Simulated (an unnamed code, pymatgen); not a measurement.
## Diffraction from Mg2CrFe4Sn with vacancies on the Sn site 1

```cif
data_sample
_cell_length_a 4.34338
_cell_length_b 5.73371
_cell_length_c 9.67939
_cell_angle_alpha 90.0000
_cell_angle_beta 90.0000
_cell_angle_gamma 90.0000
_space_group_name_H-M_alt 'Amm2'
_space_group_IT_number 38
loop_
_space_group_symop_operation_xyz
  'x,y,z'
  '-x,-y,z'
  '-x,y,z'
  'x,-y,z'
  'x,y+1/2,z+1/2'
  '-x,-y+1/2,z+1/2'
  '-x,y+1/2,z+1/2'
  'x,-y+1/2,z+1/2'
loop_
_atom_site_label
_atom_site_type_symbol
_atom_site_fract_x
_atom_site_fract_y
_atom_site_fract_z
_atom_site_occupancy
  Sn1 Sn 0.000000 0.500000 0.35746 1
  Fe1 Fe 0.500000 0.70668 0.92893 1
  Fe2 Fe 0.000000 0.70368 0.07358 1
  Cr1 Cr 0.500000 0.500000 0.17421 1
  Mg1 Mg 0.500000 0.500000 0.64274 1
  Mg2 Mg 0.000000 0.500000 0.81896 1
```

The structure is made up (other elements in a known structure type) and was relaxed with DFT (PBE) in that symmetry; it need not be stable.

Calculated pattern (pymatgen): kinematic powder X-ray diffraction, neutral independent atoms without anomalous dispersion, Lorentz-polarisation factor of an unpolarised beam without monochromator, isotropic B of 0.72 Å² (Sn), 0.98 Å² (Fe), 1.23 Å² (Cr) and 1.51 Å² (Mg). The library's third form-factor coefficient of Sn was corrected from 2.118 to 2.78.

Radiation: Ag Kα (mean) X-rays, λ = 0.560885 Å; lines of intensity 0.1 or more. Sites are counted in the order of the table. The series: vacancies on the Sn site 1. At x = 0.2 the mixed sites hold 0.8 Sn (multiplicity 2), and the other members scale with x.

The cell is held, so positions stay and only intensities move (strongest line of each pattern = 100).

| 2θ (°) | hkl | x = 0 | 0.02 | 0.05 | 0.2 |
| --- | --- | --- | --- | --- | --- |
| 6.52 | 011 | 32.5 | 31.8 | 30.7 | 26.1 |
| 6.64 | 002 | 13.5 | 13.3 | 13.1 | 12.5 |
| 7.40 | 100 | 5.0 | 4.7 | 4.2 | 2.2 |
| 9.87 | 111 | 24.5 | 23.6 | 22.4 | 16.4 |
| 9.95 | 102 | 0.4 | 0.3 | 0.2 | <0.1 |
| 11.23 | 020 | 0.2 | 0.2 | 0.1 | <0.1 |
| 11.45 | 013 | 5.2 | 4.9 | 4.6 | 2.9 |
| 13.06 | 022 | 26.3 | 26.3 | 26.4 | 26.9 |
| 13.31 | 004 | 12.2 | 12.1 | 11.9 | 11.2 |
| 13.46 | 120 | 2.6 | 2.4 | 2.2 | 1.3 |
| 13.65 | 113 | 33.5 | 33.2 | 32.6 | 29.9 |
| 14.84 | 200 | 41.9 | 42.0 | 42.2 | 43.0 |
| 15.03 | 122 | 100.0 | 100.0 | 100.0 | 100.0 |
| 15.25 | 104 | 51.1 | 51.4 | 51.8 | 54.1 |

Among lines that reach an intensity of 2 and stay in both lists, at x = 0.2 104 rises most in proportion (51.1 to 54.1) and 100 falls most (5.0 to 2.2). Each list is scaled to its own strongest line, so a change of that line moves all others; ratios of lines are what counts.

The same ends with neutrons of λ = 2.0775 Å (isotropic B of 1.13 Å² (Sn), 0.97 Å² (Fe), 1.42 Å² (Cr) and 1.28 Å² (Mg)), 2θ from 0° to 65°, the lines of either list (24 at most); a dash means under 0.1:

```
2θ (°)  hkl  x = 0    0.2
 24.31  011    5.2    7.3
 24.79  002   15.3   16.6
 27.67  100    0.4    0.1
 37.16  111    3.8    2.9
 37.49  102    8.2   10.4
 42.49  020    3.1    4.0
 43.36  013    0.8    0.4
 49.81  022   26.9   27.8
 50.84  004    7.9    7.5
 51.46  120    0.3    0.1
 52.22  113   19.1   19.2
 57.15  200   46.1   46.7
 57.93  122  100.0  100.0
 58.86  104   65.2   67.5
 63.02  211    1.8    2.5
 63.24  202    5.4    5.9
```

Wall times in the study that this comes from, which may hold more runs than are used here (Mg2CrFe4Sn), all on 4 threads of Intel Xeon Platinum 8375C at 2.90GHz (Ice Lake), shared host:

| program | run | level | atoms | k-mesh | cutoff | runs | wall time |
| --- | --- | --- | --- | --- | --- | --- | --- |
| pymatgen | X-ray powder pattern | – | – | – | – | 3 | 1.3 s each |
| pymatgen | neutron powder pattern | – | – | – | – | 2 | 1.2 to 1.3 s each |
| unnamed code | cell relaxation | PBE, spin-polarised | 8 | 6×6×6 | 420 eV | 1 | 7.2 min |

[Logs are printed without paths, hosts, clocks, repeated set-up lines and the standing remarks that a program may print on its own settings, such as how far it seeks lower states.]

[A formula made up here can match a known compound.]
